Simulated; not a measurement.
# Cost against accuracy for a junction: linear K chain, part 2 of 5

Wanted: the settings that a converged conductance needs.

DFT PBE, plane waves, PAW; relaxation of a chain's period (the session's first sound run).

So far. Step 2 (Relaxing the period): The cell's length comes to 4.282 Å with no moment. That is +13 % against the start, more than a small adjustment.

## 3. Transmission, lattice sites 14, setting base run

This step: DFT PBE, plane waves, PAW; transmission of a junction in a chain.

System of this step: linear K chain, one atom replaced by Co. The cell holds 14 atoms: 13 K and 1 Co. Its edges and angles: a = 7.500 Å, b = 7.500 Å, c = 58.561 Å, α = 90.0°, β = 90.0°, γ = 90.0°. Vacuum lies along a and b. The structure's axis is c.

The base run has 14 atoms, a box of 7.5 Å, 420 eV and a smearing of 0.05 eV. The cell is read as a scatterer between two semi-infinite leads, named by two sites one period apart, and the states in its potential are matched to the leads' at each energy.

File input.yaml:

```yaml
crystal:
  lattice:
    - [7.5, 0.0, 0.0]
    - [0.0, 7.5, 0.0]
    - [0.0, 0.0, 58.5610586483]
  atoms:
    - { symbol: K, position: [0.5, 0.5, 0.0] }
    - { symbol: K, position: [0.5, 0.5, 0.073119115] }
    - { symbol: K, position: [0.5, 0.5, 0.146238229] }
    - { symbol: K, position: [0.5, 0.5, 0.219357344] }
    - { symbol: K, position: [0.5, 0.5, 0.292476459] }
    - { symbol: K, position: [0.5, 0.5, 0.365595573] }
    - { symbol: K, position: [0.5, 0.5, 0.438714688] }
    - { symbol: Co, position: [0.5, 0.5, 0.5], spin: 2.0 }
    - { symbol: K, position: [0.5, 0.5, 0.561285312] }
    - { symbol: K, position: [0.5, 0.5, 0.634404427] }
    - { symbol: K, position: [0.5, 0.5, 0.707523541] }
    - { symbol: K, position: [0.5, 0.5, 0.780642656] }
    - { symbol: K, position: [0.5, 0.5, 0.853761771] }
    - { symbol: K, position: [0.5, 0.5, 0.926880885] }
magnetization:
  spin_polarized: true
kpoints:
  mp_grid: { grid: [1, 1, 3] }
scf:
  occupations: { method: fermi_dirac, width: 0.05 }
hamiltonian:
  xc: pbe
output:
  transmission:
    e_range: [-2, 2]
    de: 0.035
    kmesh: [1, 1]
    reduced_basis: true
    leads: [[13, 0]]
  write_potential: true
  write_density: true
  volumetric_format: npy
```

Run with:

```console
$ dft run input.yaml --threads 4 --pin off --max-ram 8192MiB --backend cpu --events-out ev --progress --plain --runs-dir out
```

Numbers of over 12 decimals in the logs are rounded to 6 here.

Output:

```text
[...]
Crystal: 14 atoms, lattice volume = 3294.060 Å³
Basis set: ecut = 420 eV, 64443 PW (Γ)
Bands: 82, of which v1, the nominal top of the filled ones, is band 67 counted from 1 (66 counted from 0)
Symmetry: 16 space group operations
[...]
k-points: 2 of 3
[...]
Starting moments: Σ|m| = 2 μB on 1 of 14 sites
[...]
SCF iter   1: F=—  HF=-25108.322497 eV  |F-HF|=—  |Δ(HF+E_count)|=         —  Δρ=1.51e-2 (↑8.90e-3 ↓1.51e-2)  dr2=3.10e1  dr2_m=2.95e-1  M=1.554 μB ∫|m|=1.633 μB  β_m=0.30  ethr=3.10e-3  ⟨swp⟩=15.2  Hψ=1838  notcnv=0  defer=1
[...]
spin=Collinear: LDOS preconditioning applied to the charge; magnetization (m = ρ↑ − ρ↓) channel mixes plain (no charge-response kernel on spin).
SCF iter   2: F=—  HF=-25108.972447 eV  |F-HF|=—  |Δ(HF+E_count)|=   6.50e-1  Δρ=6.48e-3 (↑6.48e-3 ↓5.71e-3)  dr2=1.23e1  dr2_m=9.05e-3  M=1.884 μB ∫|m|=1.928 μB  β_m=0.45  ethr=3.10e-3  ⟨swp⟩=3.2  Hψ=495  notcnv=0  defer=11
[...]
SCF iter  27: F=-25110.671320 eV  HF=-25110.671320 eV  |F-HF|=3.10e-8  |Δ(HF+E_count)|=   6.60e-9  Δρ=7.38e-7 (↑7.47e-8 ↓7.38e-7)  dr2=3.41e-8  dr2_m=3.63e-9  M=2.498 μB ∫|m|=3.046 μB  ethr=5.38e-12  ⟨swp⟩=31.2  Hψ=2557  notcnv=0
SCF 1 converged in 27 iterations: F = -25110.671320 eV  dr2 = 3.41e-8
[...]
transmission: 146 of 876 steps passed
transmission: 219 of 876 steps passed
[...]
transmission: 876 of 876 steps passed
Symmetry: 8 space group operations
[...]
Starting moments: Σ|m| = 2 μB on 1 of 14 sites; this step starts from the density that it was given
[...]
SCF iter   9: F=-25110.858667 eV  HF=-25110.858668 eV  |F-HF|=2.65e-8  |Δ(HF+E_count)|=  3.64e-12  Δρ=5.36e-7 (↑2.30e-7 ↓5.36e-7)  dr2=2.89e-8  dr2_m=9.25e-10  M=2.474 μB ∫|m|=3.144 μB  ethr=2.15e-11  ⟨swp⟩=1.0  Hψ=950  notcnv=0
SCF 2 converged in 9 iterations: F = -25110.858667 eV  dr2 = 2.89e-8
[...]
SCF iter   2: F=-25110.858668 eV  HF=-25110.858668 eV  |F-HF|=6.69e-9  |Δ(HF+E_count)|=   1.94e-9  Δρ=1.89e-7 (↑1.44e-7 ↓1.89e-7)  dr2=8.60e-9  dr2_m=1.12e-10  M=2.474 μB ∫|m|=3.144 μB  ethr=1.88e-11  ⟨swp⟩=56.8  Hψ=1523  notcnv=0
SCF 3 converged in 2 iterations: F = -25110.858668 eV  dr2 = 8.60e-9
transmission: 146 of 876 steps passed
transmission: 219 of 876 steps passed
[...]
transmission: 876 of 876 steps passed
Symmetry: 4 space group operations
[...]
SCF iter   4: F=—  HF=-25110.859442 eV  |F-HF|=—  |Δ(HF+E_count)|=   1.52e-3  Δρ=4.44e-4 (↑3.97e-5 ↓4.44e-4)  dr2=1.16e-2  dr2_m=1.29e-3  M=2.464 μB ∫|m|=3.049 μB  ethr=7.46e-7  ⟨swp⟩=1.0  Hψ=967  notcnv=0
an SCF from an earlier converged SCF that another search, or another magnetic order, replaced, along what its orbitals showed of its open shells (or to have them read), with 12 of the crystal's symmetry operations given up, reached no lower state that the run goes on to. This is no proof of a minimum
[...]
SCF iter   4: F=—  HF=-25110.858231 eV  |F-HF|=—  |Δ(HF+E_count)|=   2.05e-2  Δρ=2.36e-4 (↑1.22e-5 ↓2.36e-4)  dr2=4.07e-3  dr2_m=3.94e-4  M=2.465 μB ∫|m|=3.140 μB  ethr=7.46e-7  ⟨swp⟩=1.0  Hψ=1083  notcnv=0
an SCF along what the orbitals of the run's state read of its open shells (or to have them read: on a GPU, or by another smearing), with 12 of the crystal's symmetry operations given up, reached no lower state that the run goes on to. This is no proof of a minimum
[...]
SCF iter   4: F=—  HF=-25110.857444 eV  |F-HF|=—  |Δ(HF+E_count)|=   1.02e-3  Δρ=1.62e-4 (↑1.75e-5 ↓1.62e-4)  dr2=3.03e-3  dr2_m=2.01e-4  M=2.489 μB ∫|m|=3.148 μB  ethr=7.46e-7  ⟨swp⟩=1.0  Hψ=1004  notcnv=0
[...]
WARN: The input density's exchange-correlation potential varies sharply where the density is thin. Do not read a vacuum level from v_tot or v_xc, or from such a field of the output density. On a cell that repeats whose density bears no net charge and no dipole along the vacuum's axis use v_es (v_loc + v_h of the components); under efield.dipole_correction with no amplitude use v_es + v_field, which holds any external [...]
SCF converged after 2 iterations
Stability not told: the lowest value that the SCF's own minimisation read on its close, 1.4e-1 (residual 2.7e-3), is positive but too near zero to vouch for directions that it does not look along: no lower mode is shown, and none is ruled out
Magnetization: 2.4745 μB (68.2372 up, 65.7628 down)
Absolute magnetization: 3.1445 μB (∫|ρ↑−ρ↓|, with the PAW one-centre terms)
[...]
Per-site moments (μB) at R_I (Å): [(-0.000980535, 1.766297), (-8.923954159830227e-6, 1.766297), (-0.000337272, 1.766297), (0.000875272, 1.766297), (0.00314486, 1.766297), (0.00693097, 1.766297), (0.00803251, 1.480435), (2.220975, 1.480435), (0.00803251, 1.480435), (0.00693097, 1.766297), (0.00314486, 1.766297), (0.000875272, 1.766297), (-0.000337272, 1.766297), (-8.923954159110012e-6, 1.766297)]
Free energy (F): -25110.858668 eV
[...]
Internal energy: -25110.730643 eV  (E = F + TS)
E sigma→0 (E₀):  -25110.794655 eV
Entropy (-TS):   -0.128024 eV (-9.145 meV/atom)
Fermi energy:    -1.482865 eV
[...]
--- Band table (eV) ---
  k-point 0 ↑: bands = [... 63 lower, -2.0210, -1.9384, -1.8678, -1.7075, -1.6385, -1.4175, -1.2508, -0.9663, ... 11 higher]
  k-point 1 ↑: bands = [... 63 lower, -2.0149, -1.9523, -1.8449, -1.7461, -1.5941, -1.4565, -1.2069, -1.0273, ... 11 higher]
  k-point 0 ↓: bands = [... 63 lower, -1.6404, -1.5992, -1.5780, -1.3405, -1.2642, -0.9448, -0.8206, -0.5443, ... 11 higher]
  k-point 1 ↓: bands = [... 63 lower, -1.6404, -1.5992, -1.5391, -1.4058, -1.1901, -1.0210, -0.7369, -0.5462, ... 11 higher]
--- Transmission ---
  basis      : 497 plane waves across, 73 finite elements along
  points     : 1, standing for a mesh of 1 x 1
  filling    : by the input's occupations and mesh, since the crystals that have channels conduct as metals do. If one of these is a semiconductor, that mesh has misplaced its level
  energies   : 115 from -2.000000 to 1.990000 eV about the Fermi level, 0.035000 eV apart; the leads are filled to 0.000000 eV, and channels, transmission and decay are at -0.005000 eV
  crystal 0  : K1, at the sites [13, 0], period 4.2819 Å, over 55.67 Å; its Hamiltonian steps by up to 27.0 meV: too much for a lead, lay more layers or, if its atoms are ordered, name the step of that order
    offset         : up to 0.0000 Å between an atom of the period and one for which it stands
    filled         : 6.7 meV over the level at which it is neutral
    channels       : 1.000000e0 up, 1.000000e0 down
    conductance    : 1.3774e14 S/m² at 300 K; may be off by some 0.0 % by where its bands' edges are placed, 0.0 % from the distance to neutral
  junction   : crystal 0 to crystal 0, 2.14 to 56.42 Å
    transmission   : 1.997991e-1 up, 3.336760e-1 down
    error estimate : 4.464987e-5 up, 5.356419e-5 down from the reduction of the transverse basis, at the most 4.631253e-3 at 1.675000 eV
    conductance    : 3.8509e13 S/m² at 300 K (3.8670e13 on every other energy)
    error estimate : 0.4 % from the energy spacing and 0.0 % from band edges of the leads and from resonances (wavevectors taken as independent; lower de), 0.0 % from the reduction of the transverse basis, 28.6 % from the steps of its leads' Hamiltonians or their offsets (lay more layers), 1.0 % from the distance to neutral
    resistance     : 1.8040e-2 Ω µm² beyond half of each lead's own
```

Wall time 18 min (4 threads of Arm Neoverse V1, shared host); peak memory 5.3 GiB.

In the SCF lines HF is the Harris–Foulkes energy and dr2 the Hartree energy of the density residual, in eV; the loop may stop once dr2 is under the threshold and the program's other checks hold. Hψ counts applications of the Hamiltonian.

This step gave:

| Quantity | Value |
| --- | --- |
| energy at zero smearing | -25110.7947 eV |
| total moment | 2.474 μB |
| absolute moment | 3.144 μB |
| transmission at the energy nearest the Fermi level, spin up | 0.1998 |
| transmission at the energy nearest the Fermi level, spin down | 0.3337 |
| channels at the energy nearest the Fermi level, spin up | 1 |
| channels at the energy nearest the Fermi level, spin down | 1 |
| step of the lead's Hamiltonian | 27 meV |
| conductance of the lead as this run defines it | 1.0000 G₀ |
| conductance of the junction | 0.2796 G₀ |

Table of transmission by energy, zero at the Fermi level:

| energy (eV) | spin up | spin down |
| --- | --- | --- |
| -2.00 | 0 | 0 |
| -1.90 | 0 | 0 |
| -1.79 | 0 | 0 |
| -1.69 | 0 | 0 |
| -1.58 | 0 | 0 |
| -1.48 | 0 | 0 |
| -1.37 | 0 | 0 |
| -1.23 | 0 | 0 |
| -1.12 | 0 | 0 |
| -1.02 | 0 | 0 |
| -0.92 | 0 | 0 |
| -0.81 | 0 | 0 |
| -0.70 | 0 | 0 |
| -0.60 | 0 | 0 |
| -0.49 | 0.0877 | 0.0565 |
| -0.39 | 0.183 | 0.124 |
| -0.28 | 0.296 | 0.158 |
| -0.18 | 0.447 | 0.138 |
| -0.07 | 0.317 | 0.214 |
| -0.01 | 0.200 | 0.334 |
| 0.07 | 0.145 | 0.498 |
| 0.17 | 0.136 | 0.607 |
| 0.28 | 0.182 | 0.518 |
| 0.38 | 0.258 | 0.431 |
| 0.48 | 0.311 | 0.416 |
| 0.59 | 0.333 | 0.444 |
| 0.69 | 0.361 | 0.477 |
| 0.80 | 0.409 | 0.493 |
| 0.91 | 0.463 | 0.500 |
| 1.01 | 0.496 | 0.596 |
| 1.11 | 0.509 | 0.548 |
| 1.22 | 0.517 | 0.553 |
| 1.29 | 0.522 | 0.532 |
| 1.36 | 0.512 | 0.473 |
| 1.47 | 0.295 | 0.157 |
| 1.57 | 0 | 0 |
| 1.68 | 0.984 | 0.246 |
| 1.78 | 0.905 | 0.915 |
| 1.89 | 0.868 | 0.883 |
| 1.99 | 0.853 | 0.874 |

Table of open channels of the lead by energy, zero at the Fermi level:

| energy (eV) | spin up | spin down |
| --- | --- | --- |
| -0.600 | 0 | 0 |
| -0.390 | 1 | 1 |
| -0.215 | 1 | 1 |
| -0.005 | 1 | 1 |
| 0.205 | 1 | 1 |
| 0.415 | 1 | 1 |
| 0.590 | 1 | 1 |
| 0.800 | 1 | 1 |
| 1.010 | 1 | 1 |
| 1.185 | 1 | 1 |
| 1.395 | 1 | 1 |
| 1.605 | 0 | 0 |
| 1.815 | 1 | 1 |

Site moment by atom:

| atom | site moment (μB) |
| --- | --- |
| K1 | 0.00 |
| K2 | 0.00 |
| K3 | 0.00 |
| K4 | 0.00 |
| K5 | 0.00 |
| K6 | 0.01 |
| K7 | 0.01 |
| Co8 | 2.22 |
| K9 | 0.01 |
| K10 | 0.01 |
| K11 | 0.00 |
| K12 | 0.00 |
| K13 | 0.00 |
| K14 | 0.00 |

By hand: the program gives 3.8509 × 10^13 S/m² over the cell's cross-section of 56.25 Å² = 5.625 × 10^-19 m², so one cell conducts 2.166 × 10^-5 S. Divided by G0 = 2e²/h = 7.748 × 10^-5 S this is 0.280 G0, a resistance of 46.2 kΩ.

The conductance is 0.280 G₀, with 1 spin-up and 1 spin-down channels open in the lead. The lead's Hamiltonian steps by 27.0 meV, which the program calls too much for a lead. The largest term of the program's error estimate is 29 %.

## 4. Transmission between the leads, lattice sites 8, k-mesh 1×1×4

System of this step: linear K chain, one atom replaced by Co. The cell holds 8 atoms: 7 K and 1 Co. Its edges and angles: a = 7.500 Å, b = 7.500 Å, c = 32.869 Å, α = 90.0°, β = 90.0°, γ = 90.0°. Vacuum lies along a and b. The structure's axis is c.

From the base run, the number of lead atoms is changed: the potential has to level off between the scatterer and its image for the ends to act as leads. Against the base run, the mesh along the wire has 4 points against 3.

File input.yaml:

```yaml
crystal:
  lattice:
    - [7.5, 0.0, 0.0]
    - [0.0, 7.5, 0.0]
    - [0.0, 0.0, 32.8694620847]
  atoms:
    - { symbol: K, position: [0.5, 0.5, 0.0] }
    - { symbol: K, position: [0.5, 0.5, 0.13027085] }
    - { symbol: K, position: [0.5, 0.5, 0.2605417] }
    - { symbol: K, position: [0.5, 0.5, 0.39081255] }
    - { symbol: Co, position: [0.5, 0.5, 0.5], spin: 2.0 }
    - { symbol: K, position: [0.5, 0.5, 0.60918745] }
    - { symbol: K, position: [0.5, 0.5, 0.7394583] }
    - { symbol: K, position: [0.5, 0.5, 0.86972915] }
magnetization:
  spin_polarized: true
kpoints:
  mp_grid: { grid: [1, 1, 4] }
scf:
  occupations: { method: fermi_dirac, width: 0.05 }
hamiltonian:
  xc: pbe
output:
  transmission:
    e_range: [-2, 2]
    de: 0.035
    kmesh: [1, 1]
    reduced_basis: true
    leads: [[7, 0]]
  write_potential: true
  write_density: true
  volumetric_format: npy
```

Output:

```text
[...]
Crystal: 8 atoms, lattice volume = 1848.907 Å³
Basis set: ecut = 420 eV, 36205 PW (Γ)
Bands: 50, of which v1, the nominal top of the filled ones, is band 40 counted from 1 (39 counted from 0)
Symmetry: 16 space group operations
[...]
k-points: 3 of 4
[...]
Starting moments: Σ|m| = 2 μB on 1 of 8 sites
[...]
SCF iter   1: F=—  HF=-15883.015757 eV  |F-HF|=—  |Δ(HF+E_count)|=         —  Δρ=1.96e-2 (↑1.19e-2 ↓1.96e-2)  dr2=2.56e1  dr2_m=2.59e-1  M=1.558 μB ∫|m|=1.583 μB  β_m=0.30  ethr=3.10e-3  ⟨swp⟩=19.7  Hψ=1778  notcnv=0
[...]
SCF iter  15: F=-15885.239735 eV  HF=-15885.239735 eV  |F-HF|=7.36e-8  |Δ(HF+E_count)|=   4.55e-7  Δρ=1.06e-6 (↑7.54e-7 ↓1.06e-6)  dr2=5.17e-8  dr2_m=8.50e-9  M=2.309 μB ∫|m|=2.504 μB  ethr=3.88e-11  ⟨swp⟩=23.8  Hψ=1973  notcnv=0
SCF 1 converged in 15 iterations: F = -15885.239735 eV  dr2 = 5.17e-8
[...]
transmission: 84 of 504 steps passed
transmission: 126 of 504 steps passed
[...]
transmission: 504 of 504 steps passed
Symmetry: 8 space group operations
[...]
SCF iter   1: F=—  HF=-15885.239735 eV  |F-HF|=—  |Δ(HF+E_count)|=         —  Δρ=1.06e-6 (↑7.53e-7 ↓1.06e-6)  dr2=5.19e-8  dr2_m=8.56e-9  M=2.309 μB ∫|m|=2.504 μB  ethr=8.62e-11  ⟨swp⟩=1.0  Hψ=3769  notcnv=0
[...]
spin=Collinear: Resta preconditioning applied to the charge; magnetization (m = ρ↑ − ρ↓) channel mixes plain (no charge-response kernel on spin).
SCF iter   2: F=—  HF=-15885.428294 eV  |F-HF|=—  |Δ(HF+E_count)|=   1.89e-1  Δρ=2.30e-3 (↑1.24e-3 ↓2.30e-3)  dr2=2.35e-1  dr2_m=5.69e-3  M=2.366 μB ∫|m|=2.560 μB  ethr=1.96e-6  ⟨swp⟩=1.0  Hψ=1806  notcnv=0
[...]
SCF iter  11: F=-15885.427939 eV  HF=-15885.427939 eV  |F-HF|=2.13e-10  |Δ(HF+E_count)|=  2.18e-11  Δρ=8.46e-8 (↑4.93e-8 ↓8.46e-8)  dr2=2.52e-10  dr2_m=6.80e-11  M=2.216 μB ∫|m|=2.424 μB  ethr=1.00e-12  ⟨swp⟩=1.0  Hψ=880  notcnv=0
SCF 2 converged in 11 iterations: F = -15885.427939 eV  dr2 = 2.52e-10
[...]
SCF iter   2: F=-15885.427939 eV  HF=-15885.427939 eV  |F-HF|=5.62e-9  |Δ(HF+E_count)|=  9.82e-11  Δρ=4.01e-7 (↑5.24e-8 ↓4.01e-7)  dr2=5.94e-9  dr2_m=5.44e-10  M=2.216 μB ∫|m|=2.424 μB  ethr=1.00e-12  ⟨swp⟩=23.3  Hψ=910  notcnv=0
SCF 3 converged in 2 iterations: F = -15885.427939 eV  dr2 = 5.94e-9
transmission: 84 of 504 steps passed
transmission: 126 of 504 steps passed
[...]
transmission: 504 of 504 steps passed
Symmetry: 4 space group operations
[...]
SCF iter   4: F=—  HF=-15885.428789 eV  |F-HF|=—  |Δ(HF+E_count)|=   2.57e-3  Δρ=4.29e-4 (↑2.73e-5 ↓4.29e-4)  dr2=5.62e-3  dr2_m=7.33e-4  M=2.236 μB ∫|m|=2.443 μB  ethr=1.25e-6  ⟨swp⟩=1.0  Hψ=890  notcnv=0
this SCF's setup event announced max_iter 4: a cap that the engine derives, which gives way to 172 iterations because this look along open shells stands lower than the state that it set out from. From here on the SCF can send more iterations than it announced.
SCF iter   5: F=—  HF=-15885.429025 eV  |F-HF|=—  |Δ(HF+E_count)|=   2.36e-4  Δρ=1.18e-4 (↑1.51e-5 ↓1.18e-4)  dr2=4.00e-4  dr2_m=7.20e-5  M=2.221 μB ∫|m|=2.431 μB  ethr=1.25e-6  ⟨swp⟩=1.0  Hψ=663  notcnv=0
[...]
SCF iter  17: F=-15885.435005 eV  HF=-15885.435005 eV  |F-HF|=9.99e-9  |Δ(HF+E_count)|=  3.13e-10  Δρ=4.35e-7 (↑4.35e-7 ↓4.04e-7)  dr2=8.09e-9  dr2_m=4.48e-10  M=2.208 μB ∫|m|=2.429 μB  ethr=1.03e-11  ⟨swp⟩=1.0  Hψ=1058  notcnv=0
SCF 4 converged in 17 iterations: F = -15885.435005 eV  dr2 = 8.09e-9
[...]
SCF iter   3: F=-15885.435005 eV  HF=-15885.435005 eV  |F-HF|=5.81e-9  |Δ(HF+E_count)|=   1.16e-8  Δρ=2.93e-7 (↑2.93e-7 ↓2.80e-7)  dr2=5.36e-9  dr2_m=3.17e-10  M=2.208 μB ∫|m|=2.429 μB  ethr=7.72e-12  ⟨swp⟩=1.0  Hψ=861  notcnv=0
SCF 5 converged in 3 iterations: F = -15885.435005 eV  dr2 = 5.36e-9
transmission: 84 of 504 steps passed
transmission: 126 of 504 steps passed
[...]
transmission: 504 of 504 steps passed
Symmetry: 2 space group operations
[...]
SCF iter   3: F=—  HF=-15885.486525 eV  |F-HF|=—  |Δ(HF+E_count)|=   4.12e-2  Δρ=4.59e-3 (↑9.32e-4 ↓4.59e-3)  dr2=7.01e-1  dr2_m=5.90e-2  M=2.045 μB ∫|m|=2.272 μB  ethr=1.25e-6  ⟨swp⟩=1.0  Hψ=1165  notcnv=0
[...]
SCF converged after 3 iterations
Stability not told: the SCF's own minimisation came to no verdict on its close; the lowest value that the minimisation read is 1.2e-2 (residual 8.6e-4): no lower mode is shown, and none is ruled out
Magnetization: 2.2078 μB (41.1039 up, 38.8961 down)
Absolute magnetization: 2.4287 μB (∫|ρ↑−ρ↓|, with the PAW one-centre terms)
[...]
Per-site moments (μB) at R_I (Å): [(-6.947649814252808e-5, 1.766297), (-0.0025034, 1.766297), (0.00153545, 1.766297), (-0.00239187, 1.480435), (2.213020, 1.480435), (-0.00239187, 1.480435), (0.00153545, 1.766297), (-0.0025034, 1.766297)]
Free energy (F): -15885.435005 eV
[...]
Internal energy: -15885.358011 eV  (E = F + TS)
E sigma→0 (E₀):  -15885.396508 eV
Entropy (-TS):   -0.076995 eV (-9.624 meV/atom)
Fermi energy:    -1.481600 eV
[...]
--- Band table (eV; the first three rows and the last of 6) ---
  k-point 0 ↑: bands = [... 36 lower, -2.7915, -2.7914, -2.0238, -1.9062, -1.6192, -1.4358, -0.8939, -0.6426, ... 6 higher]
  k-point 1 ↑: bands = [... 36 lower, -2.7915, -2.7914, -2.0299, -1.8864, -1.6653, -1.3762, -0.9774, -0.5409, ... 6 higher]
  k-point 2 ↑: bands = [... 36 lower, -2.7915, -2.7914, -2.0351, -1.8631, -1.7059, -1.3155, -1.0522, -0.4284, ... 6 higher]
  k-point 2 ↓: bands = [... 36 lower, -1.6777, -1.6777, -1.5794, -1.2810, -1.0602, -0.5537, -0.4886, -0.4071, ... 6 higher]
--- Transmission ---
  basis      : 497 plane waves across, 42 finite elements along
  points     : 1, standing for a mesh of 1 x 1
[...]
filled         : 7.8 meV under the level at which it is neutral
    channels       : 1.000000e0 up, 1.000000e0 down
[...]
junction   : crystal 0 to crystal 0, 2.14 to 30.73 Å
    transmission   : 2.921134e-1 up, 4.193824e-1 down
[...]
conductance    : 4.8598e13 S/m² at 300 K (4.8568e13 on every other energy)
[...]
resistance     : 1.2967e-2 Ω µm² beyond half of each lead's own
```

Wall time 15 min (4 threads); peak memory 2.8 GiB.

The run finished; it serves as a test, and its numbers are not taken as the result.

(Continued in part 3 of 5.)

[Logs are printed without paths, hosts, clocks, repeated set-up lines and the standing remarks that a program may print on its own settings, such as how far it seeks lower states.]

[Hosts, paths, dates, database ids (printed as entryN), source tags and the programs' standing remarks are cut or masked in the printed files.]
